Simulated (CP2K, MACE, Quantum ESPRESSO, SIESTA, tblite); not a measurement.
# Pressure against volume in random diamond-structure alloy of Si and Ge (64 atoms), QE, PBE

The cell holds 64 atoms: 33 Si and 31 Ge. Its edges and angles: a = 11.082 Å, b = 11.082 Å, c = 11.082 Å, α = 90.0°, β = 90.0°, γ = 90.0°. It derives from Si (diamond-structure), repeated 2×2×2. Diamond-structure Si, 2 x 2 x 2 conventional cells, 31 of 64 Si sites given to Ge at random (x = 0.484), lattice by Vegard's rule (a = 5.541 Å); minimised with a classical potential. Then the atoms were relaxed with MACE MP-0b3 medium in the fixed cell.

Calculated with Quantum ESPRESSO 7.5: PBE; plane waves, SSSP efficiency, 45/360 Ry; k-points Γ. The unchanged cell has V0 = 21.265 Å³ an atom and P0 = 2.762 GPa. It is scaled evenly, with fractional positions held.

| volume (Å³/atom) | pressure (GPa) |
| --- | --- |
| 19.990 | ? |
| 20.627 | 5.644 |
| 21.903 | 0.2977 |
| 22.541 | -1.801 |

**Question.** Fit a second-order expansion in ln V to the rows given and extrapolate to the withheld row.

**Working.**

To second order in u = ln(V/V0), P = P0 − B u + ½ B B′ u², with B the bulk modulus at V0 and B′ its pressure derivative. So v = (P − P0)/u is a line in u, with intercept −B and slope ½ B B′.

| u | v (GPa) |
| --- | --- |
| -0.0304592 | -94.6184 |
| 0.0295588 | -83.3593 |
| 0.0582689 | -78.3093 |

With n = 3: mean u = 0.0191228, mean v = -85.4290, Σ(u − ū)² = 0.0040997, Σ(u − ū)(v − v̄) = 0.75593. Slope b = 0.75593 / 0.0040997 = 184.39; intercept a = v̄ − b ū = -88.955.

So B = 89.0 GPa and B′ = 2b/B = 4.1. At the withheld volume u = -0.06188, v = a + b u = -100.4 GPa, and P = P0 + u v.

Prediction at 19.990: 8.972 GPa. The run gave 9.012 GPa, so the fit is low by 0.040 GPa (0.45 % of the value).

B′ = 4.1 rests on three points. Among the rows given, the largest miss of the fit is at 22.541, by 0.0057 GPa (0.053 % of the range of the table).

Limits: Static cells at zero temperature, with the cell shape held.

Wall times in the study that this comes from, which may hold more runs than are used here (Si33Ge31, 64 atoms), on shared hosts:

| program | run | level | k-mesh | hardware | runs | wall time |
| --- | --- | --- | --- | --- | --- | --- |
| Quantum ESPRESSO's pw.x | SCF | PBE | 1×1×1 | 4 MPI ranks of Arm Neoverse V1 | 5 | 2.2 to 2.5 min each |

[Hosts, paths, dates, database ids (printed as entryN), source tags and the programs' standing remarks are cut or masked in the printed files.]
